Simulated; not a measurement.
# Lattice dynamics of BN (model cell, started as rocksalt type), part 2 of 2

Aim: the phonons of BN (model cell, started as rocksalt type) at a cell relaxed beforehand at this level. After the zone centre comes a 6×6×6 q mesh on a 12×12×12 k mesh.

DFT PBEsol, scalar-relativistic, plane waves, PAW; PAW set soft_1.

So far. Step 2 (Linear response at the zone centre): Before it was imposed, the acoustic sum rule was missed by 5.3e-5 eV/Å² and the charge sum rule by 7.8e-4 e. Small misses are needed for a sound result but don't prove that mesh and cutoff are converged. The lowest optical mode is imaginary, 685.6i cm⁻¹, so the energy falls along it.

The structure was built from a prototype and need not be the compound's stable phase.

## Step 3: Phonons on a q mesh

Stability and thermal properties need the whole zone. Linear response on a 6×6×6 q mesh gives force constants as far as a supercell of that size would, and the tensors from the zone-centre run are typed in so that the long-range dipole term is interpolated apart.

The input, input.yaml:

```yaml
crystal:
  lattice:
    - [0.0, 1.7411762025, 1.7411762025]
    - [1.7411762025, 0.0, 1.7411762025]
    - [1.7411762025, 1.7411762025, 0.0]
  atoms:
    - { symbol: B, position: [0.0, 0.0, 0.0] }
    - { symbol: "N", position: [0.5, 0.5, 0.5] }
kpoints:
  mp_grid: { grid: [12, 12, 12] }
hamiltonian:
  xc: pbesol
  pseudopotentials: { kind: paw, paw: { folder: soft_1 }, xc_functional: pbe }
scf:
  occupations: { method: fixed }
output:
  eigenvalues: true
phonons:
  method: dfpt
  qmesh: [6, 6, 6]
  temperatures: { t_max: 1000, t_step: 50 }
  qpath:
    path:
      - [[0.0, 0.0, 0.0], [0.5, 0.0, 0.5], [0.625, 0.25, 0.625]]
      - [[0.375, 0.375, 0.75], [0.0, 0.0, 0.0], [0.5, 0.5, 0.5], [0.5, 0.25, 0.75], [0.5, 0.0, 0.5]]
    npoints: 10
  non_analytic_term:
    high_frequency_dielectric_tensor: [[8.5652, 0.0, 0.0], [0.0, 8.5652, 0.0], [0.0, 0.0, 8.5652]]
    born_effective_charges:
      - { species: B, tensor: [[3.8412, 0.0, 0.0], [0.0, 3.8412, 0.0], [0.0, 0.0, 3.8412]] }
      - { species: "N", tensor: [[-3.8412, 0.0, 0.0], [0.0, -3.8412, 0.0], [0.0, 0.0, -3.8412]] }
    source: "zone-centre run at this cell"
```

Run with:

```console
$ dft run input.yaml --threads 4 --pin off --max-ram 10240MiB --backend cpu --events-out ev --progress --plain --runs-dir out
```

Numbers of over 12 decimals in the logs are rounded to 6 here.

Log:

```text
[...]
Crystal: 2 atoms, lattice volume = 10.557 Å³
Basis set: ecut = 420 eV, 181 PW (Γ), exchange–correlation on 36×36×36 points (8 copies of the dense FFT grid, shifted against one another)
Bands: 8, of which v1, the nominal top of the filled ones, is band 4 counted from 1 (3 counted from 0)
Symmetry: 48 space group operations
k-points: 72 of 1728
[...]
SCF iter   1: F=—  HF=-530.916076 eV  |F-HF|=—  |Δ(HF+E_count)|=         —  Δρ=1.31e-1  dr2=1.53e0  ethr=3.10e-3  ⟨swp⟩=3.7  Hψ=3290  notcnv=0  defer=131
[...]
SCF iter   8: F=-530.473181 eV  HF=-530.473181 eV  |F-HF|=6.82e-13  |Δ(HF+E_count)|=  2.73e-12  Δρ=2.02e-7  dr2=1.43e-12  ethr=1.00e-12  ⟨swp⟩=5.7  Hψ=2552  notcnv=0
SCF 1 converged in 8 iterations: F = -530.473181 eV  dr2 = 1.43e-12
[...]
NSCF: frozen V_eff on 72 k-points
[...]
DFPT response loops at q = (0, 0, 0) (fractional): preconditioner auto → none (the input reference at scf.mixing.eps_inf says where Resta's filter doesn't serve); β = 0.50; Broyden in place of MSR1
[...]
SCF converged after 8 iterations
Free energy (F): -530.473181 eV
[...]
Internal energy: -530.473181 eV  (E = F + TS)
E sigma→0 (E₀):  -530.473181 eV
Fermi energy:    14.751726 eV
[...]
--- Band table (eV; the first three rows and the last of 72) ---
[...]
--- Phonons (Γ-DFPT): 2 representative perturbations + reference (Σ response iterations 6) ---
  ASR residual: 5.273e-5 → 0.000e0 eV/Å²; symmetrization residual: 2.945e-7 eV/Å²
  ASR residual per site (eV/Å²): 1.28e-5 5.27e-5
  Γ frequencies (cm⁻¹): -685.64 -685.64 -685.64 0.00 0.00 0.00
--- Phonons (arbitrary-q DFPT): 16 irreducible q on the 6×6×6 mesh ---
  q = [0.0000, 0.0000, 0.0000] (star 1, of the zone-centre solve; hermiticity 5.58e-8, symmetrization 7.58e-15): -685.64 -685.64 -685.64 -0.00 -0.00 -0.00
  q = [0.0000, 0.0000, 0.1667] (star 8, 2 solved perturbations on 936 of 1728 k-point pairs; hermiticity 3.71e-8, symmetrization 1.66e-12): -628.89 -628.89 205.04 205.04 464.62 981.28
[...]
q = [0.0000, 0.1667, 0.1667] (star 6, 4 solved perturbations in 1608 linear systems a pass and spin channel, the states on 510 of 1728 k-point pairs; hermiticity 1.93e-8, symmetrization 9.99e-13): -634.13 -634.13 340.01 341.83 341.83 921.14
[...]
sum rule: each row above includes the acoustic sum rule's correction from the zone centre's row sums; it moved no ω² by more than (1.01 cm⁻¹)²
  mesh force constants: q→R imaginary residual 2.24e-16; ASR residual 5.273e-5 → 0.000e0 eV/Å²; symmetrization residual 1.243e-14 eV/Å²
  interpolated dispersion: 63 rows × 6 modes
  density of states and harmonic sums: on the 30×30×30 q-mesh, interpolated from the force constants of a 6×6×6 supercell (with the dipole–dipole term of supplied tensors)
  largest difference from the sums on the solved wave vectors: F 1.36e-2 eV, S 2.23e-5 and C_V 8.50e-6 eV/K
  zero-point energy: 0.141744 eV/cell   skipped modes (ω ≤ 0): 1535, of them read as no rigid motion or as one in doubt: 1532 (2.030e0 modes/cell left out, lowest -685.64 cm⁻¹)   left out of the sums: 3.38e-1 of the cell's modes: C_V's classical limit lies that fraction below 3 k_B per atom; for a crystal, a wire or a layer, F and S can be off by more, and a phonons.interpolated_qmesh denser along its periods is the remedy for the sampling
```

It took 78 s on 4 threads of Intel Xeon Platinum 8375C at 2.90GHz (Ice Lake), shared host; peak memory 0.79 GiB; 4.7 min of CPU time.

Numbers from this step:

* sum-rule residual before enforcement: 5.27e-5 eV/Å²
* lowest frequency on the path: -685.6 cm⁻¹
* highest frequency on the path or at a solved wavevector: 1093 cm⁻¹
* lowest mode on the q mesh (acoustic modes at Γ apart): -685.6 cm⁻¹

Frequencies (cm⁻¹) solved at each irreducible wavevector; negative means imaginary. Frequencies by wavevector, by row:

```
q in reciprocal lattice units  star  mode 1  mode 2  mode 3  mode 4  mode 5  mode 6
                        0 0 0     1  -685.6  -685.6  -685.6       0       0       0
                   0 0 0.1667     8  -628.9  -628.9     205     205   464.6   981.3
                   0 0 0.3333     8  -474.2  -474.2   263.2   263.2   785.7    1066
                     0 0 -0.5     4  -275.4  -275.4   120.7   120.7   900.5    1093
              0 0.1667 0.1667     6  -634.1  -634.1     340   341.8   341.8   921.1
              0 0.1667 0.3333    24  -547.8  -471.6   300.3   409.1     643   948.6
                0 0.1667 -0.5    24  -382.7  -122.5   234.4     350   844.8   951.5
             0 0.1667 -0.3333    24  -440.4  -230.9   -61.2   499.9   800.1   968.3
             0 0.1667 -0.1667    12  -585.9  -496.9   152.2   510.1   572.3     978
              0 0.3333 0.3333     6  -527.4  -527.4   401.6   469.2   469.2   881.3
                0 0.3333 -0.5    24  -445.6  -234.2   143.1   455.8   640.2   858.7
             0 0.3333 -0.3333    12    -340  -313.1   348.9   532.6   788.3   820.5
                  0 -0.5 -0.5     3    -470    -470    68.4   482.2   482.2   859.9
           0.1667 0.3333 -0.5    24  -475.5  -191.4     156   598.1   640.9   897.3
        0.1667 0.3333 -0.3333    24  -314.4  -311.2   386.4   493.3   810.6   811.7
          0.1667 -0.5 -0.3333    12  -410.1  -241.3   257.6   549.4   668.8   823.4
```

Interpolated from a 6×6×6 q mesh, with the LO-TO term (at Γ the limit along the path; where Γ stands inside the path, tables give the limit on arrival). Phonon branches along the path, in cm⁻¹:

```
    point  branch 1  branch 2  branch 3  branch 4  branch 5  branch 6
        Γ      -686      -686         0         0         0       920
  halfway      -594      -594       416       432       432       904
        X      -470      -470        68       482       482       860
  halfway      -450      -319      -121       467       580       850
        U      -384      -260       373       417       738       821
jump to K      -384      -260       373       417       738       821
  halfway      -568      -440       143       559       606       976
        Γ      -686      -686         0         0         0       920
  halfway      -561      -561       256       256       646      1031
        L      -275      -275       121       121       900      1093
  halfway      -297      -296       356       412       844       884
        W      -339      -339       379       579       768       768
  halfway      -435      -181      -143       524       606       840
        X      -470      -470        68       482       482       860
```

The phonon branches as a text plot (rows in cm⁻¹):

```
   1056 |                                   ********
    981 |                      ******     **        *
    907 |*********          ***      *****      *******
    833 |         **********                  **     ****   *****
    759 |                 ***                *           ***
    685 |                *   **                             *
    611 |              **   *****           *             ** *
    537 |             *    *    **         *            **  ****
    463 |      ***********       ***                   *       **
    389 |    *****        **      **      *          *******
    315 |   *     **     *          *    *          **      *
    241 |  *                *       *      *****   **
    166 |           *           **** *  ***     * **         *
     92 | *          *         *    **  *        *              *
     18 |*            *      **       **
    -56 |                                                      *
   -130 |              **                                     *
   -204 |               **   **                              *
   -278 |                 * *                    ********  ** *
   -352 |              *  **   *               **       ****
   -426 |             ****  *   *             *             *****
   -500 |        ******      *** *           *                 **
   -574 |      **               ****       **
   -649 |******                   *********
         Γ           X  U|K            Γ         L        W     X
```

Tetrahedra on a 30×30×30 mesh, mean over bins of 20 cm-1. Interpolated from a 6×6×6 q mesh. The phonon density of states by wavenumber; read off at these points:

```
wavenumber (cm⁻¹)  phonon density of states (1/cm⁻¹/cell)
             -690                                  6.0e-5
             -630                                  0.0019
             -570                                 0.00295
             -510                                 0.00371
             -450                                 0.00581
             -390                                 0.00509
             -330                                 0.00433
             -270                                 0.00422
             -190                                 0.00265
             -130                                 0.00123
              -70                                  5.7e-4
              -10                                  5.0e-4
               50                                  6.0e-4
              110                                 0.00172
              170                                 0.00422
              230                                  0.0043
              290                                 0.00378
              350                                 0.00448
              370                                 0.00515
              410                                 0.00319
              470                                 0.00617
              490                                 0.00634
              530                                 0.00507
              590                                 0.00303
              670                                 0.00243
              730                                 0.00319
              790                                 0.00454
              850                                 0.00806
              910                                 0.00433
              970                                 0.00461
             1030                                 0.00155
             1090                                  1.6e-4
```

The partial phonon density of states has structure finer than the step of the table below, so its rows give means over 50 cm⁻¹, whole bins alone (the curve runs from -696 to 1135 cm⁻¹). Peaks (cm⁻¹: height): B -430.9: 0.00373, 167.7: 0.00243, 225.3: 0.00277, 375.0: 0.00279, 478.6: 0.00221, 950.5: 0.00294; N -430.9: 0.00225, -258.2: 0.00231, 225.3: 0.00211, 490.1: 0.00399, 674.3: 0.00234, 846.9: 0.00556.

Phonopy on the run's constants, 21x21x21 mesh, Gaussian sigma 13.1 cm-1. Interpolated from a 6×6×6 q mesh. Table of partial phonon density of states by wavenumber; means over each step; values in 1/cm⁻¹/cell:

```
wavenumber (cm⁻¹)        B        N
             -650   7.3e-4   5.4e-4
             -600  0.00154  0.00102
             -550  0.00194  0.00123
             -500  0.00258  0.00157
             -450  0.00354  0.00200
             -400  0.00321  0.00190
             -350  0.00284  0.00201
             -300  0.00225  0.00172
             -250  0.00206  0.00195
             -200  0.00126  0.00122
             -150   9.9e-4   7.1e-4
             -100   5.3e-4   3.1e-4
              -50   2.6e-4   1.2e-4
                0   2.8e-4   5.1e-5
               50   6.6e-4   2.3e-4
              100  0.00130   5.2e-4
              150  0.00217  0.00117
              200  0.00233  0.00161
              250  0.00224  0.00168
              300  0.00223  0.00177
              350  0.00255  0.00195
              400  0.00207  0.00203
              450  0.00192  0.00303
              500  0.00199  0.00362
              550  0.00165  0.00311
              600  0.00117  0.00198
              650   7.7e-4  0.00156
              700   8.0e-4  0.00186
              750  0.00103  0.00256
              800  0.00131  0.00372
              850  0.00184  0.00519
              900  0.00209  0.00309
              950  0.00273  0.00192
             1000  0.00192   8.0e-4
             1050   9.8e-4   1.8e-4
             1100   1.8e-4   1.2e-5
```

Second derivatives of the energy by pair, one row for each kind of neighbour of each atom listed. Each entry sums the pair over the periodic images of the supercell that the q mesh stands for, and in a polar crystal it holds the long-range dipole part too. Force constants by pair, by row:

```
atom  neighbour  distance (Å)  third of the trace (eV/Å²)  along the pair's line (eV/Å²)
  B1     itself             0                       6.347                              –
  B1          N         1.741                      0.5376                          5.753
  B1          B         2.462                     -0.0434                         -4.278
  B1          N         3.016                     -0.0291                          1.606
  B1          B         3.482                      -1.355                         -3.693
  B1          N         3.893                      -0.028                         0.8452
  B1          B         4.265                     -0.0226                        -0.6808
  B1          B         4.925                      0.1101                        -0.4872
  B1          N         5.224                      0.0268                         0.3831
  N2     itself             0                        13.5                              –
  N2          B         1.741                      0.5376                          5.753
  N2          N         2.462                      -1.135                         -6.397
  N2          B         3.016                     -0.0291                          1.606
  N2          N         3.482                     -0.1799                         -1.483
  N2          B         3.893                      -0.028                         0.8452
  N2          N         4.265                      0.0391                         -0.423
  N2          N         4.925                     -0.2999                           -1.1
  N2          B         5.224                      0.0268                         0.3831
```

Symmetry leaves 16 wavevectors to solve. The lowest mode among them, the acoustic zeros apart, lies at Γ and is imaginary, 685.6i cm⁻¹, so the energy falls along it.

## Step 4: Another isotope, element B, natural mass 10.81 amu

An isotope changes the mass and not the force constants, so no new electronic calculation is needed; the shifts show which modes move this element.

The same force constants with the mass of B changed from 10.810 to 10.013 u (phonopy, no LO-TO term). Both lists are sorted by frequency; levels can cross, so a row need not hold one and the same mode. Modes under 3 cm⁻¹ are left out. Isotope shifts, by row:

```
         q  rank  natural mass (cm⁻¹)  changed mass (cm⁻¹)
     0 0 0     1               -685.6               -700.9
     0 0 0     2               -685.6               -700.9
     0 0 0     3               -685.6               -700.9
0 0 0.1667     1               -628.9               -642.6
0 0 0.1667     2               -628.9               -642.6
0 0 0.1667     3                  205                208.5
0 0 0.1667     4                  205                208.5
0 0 0.1667     5                464.6                470.9
0 0 0.1667     6                981.3                 1006
0 0 0.3333     1               -474.2               -482.5
0 0 0.3333     2               -474.2               -482.5
0 0 0.3333     3                263.2                268.7
0 0 0.3333     4                263.2                268.7
0 0 0.3333     5                785.7                790.4
0 0 0.3333     6                 1066                 1101
  0 0 -0.5     1               -275.4               -275.4
  0 0 -0.5     2               -275.4               -275.4
  0 0 -0.5     3                120.7                125.4
  0 0 -0.5     4                120.7                125.4
  0 0 -0.5     5                900.5                900.5
  0 0 -0.5     6                 1093                 1135
```

A mode of this element alone would shift by +3.90 %.

## Step 5: Isotope substitution, element N, natural mass 14.007 amu

The same for N, from 14.01 to 15.00 u.

The same force constants with the mass of N changed from 14.007 to 15.000 u (phonopy, no LO-TO term). Both lists are sorted by frequency; levels can cross, so a row need not hold one and the same mode. Modes under 3 cm⁻¹ are left out. Isotope shifts, by row:

```
         q  rank  natural mass (cm⁻¹)  changed mass (cm⁻¹)
     0 0 0     1               -685.6               -675.7
     0 0 0     2               -685.6               -675.7
     0 0 0     3               -685.6               -675.7
0 0 0.1667     1               -628.9               -619.5
0 0 0.1667     2               -628.9               -619.5
0 0 0.1667     3                  205                201.1
0 0 0.1667     4                  205                201.1
0 0 0.1667     5                464.6                454.4
0 0 0.1667     6                981.3                969.6
0 0 0.3333     1               -474.2               -465.4
0 0 0.3333     2               -474.2               -465.4
0 0 0.3333     3                263.2                259.1
0 0 0.3333     4                263.2                259.1
0 0 0.3333     5                785.7                763.3
0 0 0.3333     6                 1066                 1060
  0 0 -0.5     1               -275.4               -266.1
  0 0 -0.5     2               -275.4               -266.1
  0 0 -0.5     3                120.7                120.7
  0 0 -0.5     4                120.7                120.7
  0 0 -0.5     5                900.5                870.1
  0 0 -0.5     6                 1093                 1093
```

A mode of this element alone would shift by -3.37 %.

## Step 6: Results

| Item | Value |
| --- | --- |
| space group (within 0.01 Å) | Fm-3m |
| volume per atom | 5.28 Å³ |
| gap on the k-mesh | 1.28 eV |
| highest optical mode at the zone centre (no LO-TO term) | -686 cm⁻¹ |
| top of the zone-centre spectrum with the field | 920 cm⁻¹ |
| lowest optical zone-centre mode | -686 cm⁻¹ |
| mean high-frequency dielectric constant | 8.57 |
| largest Born charge (third of the trace) | 3.84 e |
| lowest mode on the q mesh (acoustic modes at Γ apart) | -686 cm⁻¹ |
| highest frequency on the path or at a solved wavevector | 1093 cm⁻¹ |
| imaginary modes on the 6×6×6 q mesh | yes |

What this shows: Modes are clearly imaginary (beyond 10i cm⁻¹) at 16 of the 16 irreducible wavevectors, most at Γ (685.6i cm⁻¹), so this structure is not a minimum of the energy. Without the field, the optical modes at Γ form one degenerate level at -686 cm⁻¹ (negative means imaginary). With the macroscopic field of the longitudinal modes the top of the zone-centre spectrum lies at 920 cm⁻¹, against -686 cm⁻¹ without it. The PAW files were made for PBE and serve the other functionals too. The starting cell was built on a prototype and not taken from a measurement, so the phase need not exist. These are harmonic frequencies at zero temperature: anharmonic shifts, linewidths and thermal expansion are left out.

[Logs are printed without paths, hosts, clocks, repeated set-up lines and the standing remarks that a program may print on its own settings, such as how far it seeks lower states.]

[Hosts, paths, dates, database ids (printed as entryN), source tags and the programs' standing remarks are cut or masked in the printed files.]
